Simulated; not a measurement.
# One crystal, many levels of theory: SnO2 (1T monolayer)

Wanted: a ladder of band gaps for SnO2 (1T monolayer), cheapest first.

Method: density functionals, hybrids and G0W0, plane waves, PAW.

Report form: the programs' logs are mostly left out.

In doubt: masses and optical values from hybrid runs of this build are listed as unsure (step 8), which bears on the screening that GW takes from such a start.

### 1. Set-up

The cell holds 3 atoms: 1 Sn and 2 O. Its edges and angles: a = 3.191 Å, b = 3.191 Å, c = 27.200 Å, α = 90.0°, β = 90.0°, γ = 120.0°. Vacuum lies along c.

The structure was relaxed with PBEsol. The runs that relaxed it are not among those shown. The Coulomb interaction is cut off across the vacuum.

### 2. PBEsol on the 9×9×1 mesh

Levels along a band path, at the cheap level, show where the edges lie and whether the meshes to come will hold them.

This step: DFT, PBEsol, plane waves, PAW; PAW set soft_1.

File input.yaml:

```yaml
crystal:
  lattice:
    - [3.1913106965, 0.0, 0.0]
    - [-1.5956553482, 2.7637561345, 0.0]
    - [0.0, 0.0, 27.2]
  atoms:
    - { symbol: Sn, position: [0.0, 0.0, 0.5] }
    - { symbol: O, position: [0.3333333333, 0.6666666667, 0.5369635201] }
    - { symbol: O, position: [0.6666666667, 0.3333333333, 0.4630364799] }
  periodic: [true, true, false]
kpoints:
  mp_grid: { grid: [9, 9, 1] }
  band_path:
    path:
      - [0, 0, 0]
      - [0.5, 0, 0]
      - [0.3333333333333, 0.3333333333333, 0]
      - [0, 0, 0]
    npoints: 10
hamiltonian:
  xc: pbesol
  pseudopotentials: { kind: paw, paw: { folder: soft_1 }, xc_functional: pbe }
scf:
  occupations: { method: fermi_dirac, width: 0.02 }
  n_extra_bands: 5
output:
  eigenvalues: true
  write_density: true
  write_potential: true
  elf: true
  volumetric_format: npy
```

On the command line:

```
> dft run input.yaml --threads 4 --pin off --max-ram 17510MiB --backend cpu --events-out ev --progress --plain --runs-dir out
```

It took 2.4 s on 4 threads of Arm Neoverse V1, shared host; peak memory 0.56 GiB; 8.4 s of CPU time.

Numbers from this step:

- filled bands: 13
- gap: 2.796 eV
- valence top at: k = (0.233, 0.233, 0.000)
- conduction bottom at: Γ
- least direct gap: 3.397 eV
- cell height: 27.2 Å
- thickness between outer atoms: 2.011 Å
- ionisation potential (top face): 8.399 eV
- electron affinity (top face): 5.604 eV

The gap is indirect, with the least direct gap 0.60 eV higher.

### 3. PBEsol+SOC on the 9×9×1 mesh

Spin-orbit coupling can split or shift the edges; a non-collinear run measures by how much.

This step: DFT, PBEsol with spin-orbit coupling, plane waves, PAW; PAW set soft_1.

input.yaml, the sections that differ from step 2:

```yaml
hamiltonian:
  xc: pbesol
  pseudopotentials: { kind: paw_fr, paw: { folder: soft_1 }, xc_functional: pbe }
scf:
  occupations: { method: fixed }
  n_extra_bands: 10
magnetization:
  noncollinear: true
  spin_orbit: true
output:
  eigenvalues: true
# crystal, kpoints: as in step 2
```

The job ended after 20 s (4 threads; peak memory 0.95 GiB; 75 s of CPU time).

Numbers from this step:

* filled bands: 26
* gap: 2.800 eV
* valence top at: k = (0.233, 0.233, 0.000)
* conduction bottom at: Γ
* least direct gap: 3.400 eV
* cell height: 27.2 Å
* thickness between outer atoms: 2.011 Å
* ionisation potential (top face): 8.399 eV
* electron affinity (top face): 5.600 eV

The gap is that of PBEsol.

### 4. r2SCAN on the 9×9×1 mesh

The meta-GGA depends on the orbitals through the kinetic-energy density, which usually opens the gap somewhat.

This step: DFT, r2SCAN, plane waves, PAW; PAW set soft_1.

File input.yaml:

```yaml
crystal:
  lattice:
    - [3.1913106965, 0.0, 0.0]
    - [-1.5956553482, 2.7637561345, 0.0]
    - [0.0, 0.0, 27.2]
  atoms:
    - { symbol: Sn, position: [0.0, 0.0, 0.5] }
    - { symbol: O, position: [0.3333333333, 0.6666666667, 0.5369635201] }
    - { symbol: O, position: [0.6666666667, 0.3333333333, 0.4630364799] }
  periodic: [true, true, false]
kpoints:
  mp_grid: { grid: [9, 9, 1] }
  band_path:
    path:
      - [0.0, 0.0, 0.0]
      - [0.5, 0.0, 0.0]
      - [0.3333333333, 0.3333333333, 0.0]
      - [0.2333333333, 0.2333333333, 0.0]
      - [0.05, 0.0, 0.0]
    npoints: 1
hamiltonian:
  xc: r2scan
  pseudopotentials: { kind: paw, paw: { folder: soft_1 } }
scf:
  occupations: { method: fixed }
  n_extra_bands: 5
output:
  eigenvalues: true
  write_density: true
  write_potential: true
  elf: true
  volumetric_format: npy
```

It took 4.4 s on 4 threads; peak memory 0.9 GiB; 16 s of CPU time.

This step gave:

```yaml
gap: 3.409 eV
valence_top_at: k = (0.233, 0.233, 0.000)
conduction_bottom_at: Γ
least_direct_gap: 4.001 eV
ionisation_potential_top_face: 8.777 eV
electron_affinity_top_face: 5.368 eV
```

The gap stands +0.61 eV against PBEsol.

### 5. HSE06 on the 6×6×1 mesh

The screened hybrid is the usual rung above semilocal functionals: a quarter of exact exchange, cut off beyond a few ångström.

This step: DFT, HSE06, plane waves, PAW; PAW set soft_1.

Changes to input.yaml since step 4:

```diff
@@ -11,3 +11,3 @@
 kpoints:
-  mp_grid: { grid: [9, 9, 1] }
+  mp_grid: { grid: [6, 6, 1] }
   band_path:
@@ -21,3 +21,3 @@
 hamiltonian:
-  xc: r2scan
+  xc: hse06
   pseudopotentials: { kind: paw, paw: { folder: soft_1 } }
@@ -26,2 +26,3 @@
   n_extra_bands: 5
+  convergence: { dr2_threshold: 1.0e-10 }
 output:
```

The job ended after 41 s (4 threads; peak memory 2.6 GiB).

This step gave:

```
gap                             : 4.416 eV
valence top at                  : k = (0.233, 0.233, 0.000)
conduction bottom at            : Γ
least direct gap                : 4.982 eV
ionisation potential (top face) : 9.599 eV
electron affinity (top face)    : 5.182 eV
```

The gap stands +1.62 eV against PBEsol.

### 6. PBE0 on the 6×6×1 mesh

PBE0 keeps its quarter of exact exchange at all distances, which suits crystals with ε∞ near 4 best.

This step: DFT, PBE0, plane waves, PAW; PAW set soft_1.

Changes to input.yaml since step 5:

```diff
@@ -21,3 +21,3 @@
 hamiltonian:
-  xc: hse06
+  xc: pbe0
   pseudopotentials: { kind: paw, paw: { folder: soft_1 } }
@@ -26,8 +26,3 @@
   n_extra_bands: 5
-  convergence: { dr2_threshold: 1.0e-10 }
 output:
   eigenvalues: true
-  write_density: true
-  write_potential: true
-  elf: true
-  volumetric_format: npy
```

Wall time 40 s (4 threads); peak memory 2.6 GiB.

Numbers from this step:

```
gap                             : 5.160 eV
valence top at                  : k = (0.233, 0.233, 0.000)
conduction bottom at            : Γ
least direct gap                : 5.724 eV
ionisation potential (top face) : 10.01 eV
electron affinity (top face)    : 4.847 eV
```

The gap stands +2.36 eV against PBEsol.

### 7. G0W0@PBEsol, 6×6×1 mesh, 465 empty bands, screening to 90 eV, PAW set soft_1 files

G0W0 replaces the xc potential by the self-energy, built once from these orbitals. Only a window of levels is corrected, while the sums run over the empty bands that the input names. This step takes PAW set soft_1 files.

This step: G0W0 on PBEsol, plane waves, PAW; PAW set soft_1.

File input.yaml:

```yaml
crystal:
  lattice:
    - [3.1913106965, 0.0, 0.0]
    - [-1.5956553482, 2.7637561345, 0.0]
    - [0.0, 0.0, 27.2]
  atoms:
    - { symbol: Sn, position: [0.0, 0.0, 0.5] }
    - { symbol: O, position: [0.3333333333, 0.6666666667, 0.5369635201] }
    - { symbol: O, position: [0.6666666667, 0.3333333333, 0.4630364799] }
  periodic: [true, true, false]
kpoints:
  mp_grid: { grid: [6, 6, 1] }
hamiltonian:
  xc: pbesol
  pseudopotentials: { kind: paw, paw: { folder: soft_1 }, xc_functional: pbe }
scf:
  occupations: { method: fixed }
  convergence: { dr2_threshold: 1.0e-10 }
gw:
  n_empty_bands: 465
  ecut_chi: 90.0
  qp_bands: [v2, c2]
  qp_kpoints: band_edges
  screening: { model: contour_deformation }
```

Run time: 2.3 min. Hardware: 4 threads; peak memory 2.3 GiB; 9 min of CPU time.

This step gave:

* bands summed: 478
* plane waves in the screening matrix: 505
* G0W0 gap on the mesh: 5.229 eV
* k of the valence top: 0.1667, 0.3333, 0
* k of the conduction bottom: 0, 0, 0
* starting gap on the mesh: 2.820 eV
* least direct G0W0 gap on the computed points: 5.810 eV

The gap on the mesh goes from 2.82 eV to 5.23 eV, a correction of +2.41 eV. Between the two edge states, bare exchange in place of the xc potential would open the gap by 9.38 eV, and correlation takes back 6.97 eV. The start differs from the 2.80 eV found before because this mesh misses an edge.

### 8. G0W0@HSE06, 6×6×1 mesh, 216 empty bands, screening to 54 eV, PAW set soft_1 files

One-shot GW remembers its start. Another functional's orbitals and levels show by how much. Bands and cutoff are not those of the step before, so part of the change comes from them.

This step: G0W0 on HSE06, plane waves, PAW; PAW set soft_1.

input.yaml, the sections that differ from step 7:

```yaml
hamiltonian:
  xc: hse06
  pseudopotentials: { kind: paw, paw: { folder: soft_1 } }
scf:
  occupations: { method: fixed }
gw:
  n_empty_bands: 216
  ecut_chi: 54.0
  qp_bands: [v2, c2]
  qp_kpoints: band_edges
  screening: { model: contour_deformation }
# crystal, kpoints: as in step 7
```

Run time: 2.8 min. Hardware: 4 threads; peak memory 2.6 GiB; 10 min of CPU time.

This step gave:

| Property | Result |
| --- | --- |
| bands summed | 229 |
| plane waves in the screening matrix | 183 |
| G0W0 gap on the mesh | 6.092 eV |
| k of the valence top | 0.1667, 0.3333, 0 |
| k of the conduction bottom | 0, 0, 0 |
| starting gap on the mesh | 4.445 eV |
| least direct G0W0 gap on the computed points | 6.590 eV |

Against the run with 6×6×1 mesh, 465 empty bands, screening to 90 eV, PAW set soft_1 files on PBEsol, the gap moves by +0.86 eV, while the start moved by +1.63 eV.

### 9. Gap and cost by level

Times are wall times on 4 threads of Arm Neoverse V1, shared host, good to a factor of about two. G0W0 rows are gaps on the mesh, lowered by the amount that the mesh misses the start's edges, a rough step that assumes the same correction there, and left as they are where G0W0 moved an edge. Each GW time includes its own self-consistent start, and the row with a band path holds that path's cost.

```csv
level,mesh,"empty bands, cutoff",gap (eV),least direct gap (eV),time
PBEsol,9×9×1,-,2.80,3.40,2.4 s
PBEsol+SOC,9×9×1,-,2.80,3.40,20 s
r2SCAN,9×9×1,-,3.41,4.00,4.4 s
HSE06,6×6×1,-,4.42,4.98,41 s
PBE0,6×6×1,-,5.16,5.72,40 s
G0W0@PBEsol,6×6×1,"465, 90 eV",5.20,-,2.3 min
G0W0@HSE06,6×6×1,"216, 54 eV",6.06,-,2.8 min
```

### 10. What came out

| Item | Value |
| --- | --- |
| PBEsol | 2.80 eV |
| PBEsol+SOC | 2.80 eV |
| r2SCAN | 3.41 eV |
| HSE06 | 4.42 eV |
| PBE0 | 5.16 eV |
| G0W0@PBEsol | 5.20 eV (478 bands) |
| G0W0@HSE06 | 6.06 eV (229 bands) |
| how G0W0 is read | gap on the mesh, lowered by the amount that the mesh misses the start's edges, a rough step that assumes the same correction there |
| known limits | not at the basis limit; coarse mesh for a sheet; no spin-orbit coupling |

**Reading.** The lowest rung within 0.25 eV of G0W0@PBEsol is PBE0 (5.16 eV), though that yardstick moves with the start of G0W0. Of the functionals, PBE0 lies nearest G0W0@PBEsol (−0.05 eV), at 0.29 times its time. The G0W0 values span 0.86 eV over their starting points, which themselves span 1.62 eV; the highest and lowest are at different counts of bands, so the spread is not like for like. PBE0 lies 0.74 eV above HSE06, from the long-range exchange that HSE06 screens away. Spin-orbit coupling changes the PBEsol gap by +0.004 eV; only rows marked SOC hold it. The G0W0 rows differ in bands and cutoff, so their differences hold a basis part of either sign. Bands and cutoff are finite, so the gap is not at the basis limit. The miss can reach some tenths of an eV and take either sign; the mesh is an error of its own. The mesh in the plane is coarse for a sheet; gap and any exciton binding can still move on denser ones.

[Paths, hosts, dates, memory and timing lines, banners, echoed tables and standing remarks are left out of the program output.]

[Logs are printed without paths, hosts, clocks, repeated set-up lines and the standing remarks that a program may print on its own settings, such as how far it seeks lower states.]

[Runs of the session that timed out or met a known fault of the program may be left out.]

[Cells called generated may have been cut or substituted from an entry of the Crystallography Open Database or the Materials Project.]

[Hosts, paths, dates, database ids (printed as entryN), source tags and the programs' standing remarks are cut or masked in the printed files.]
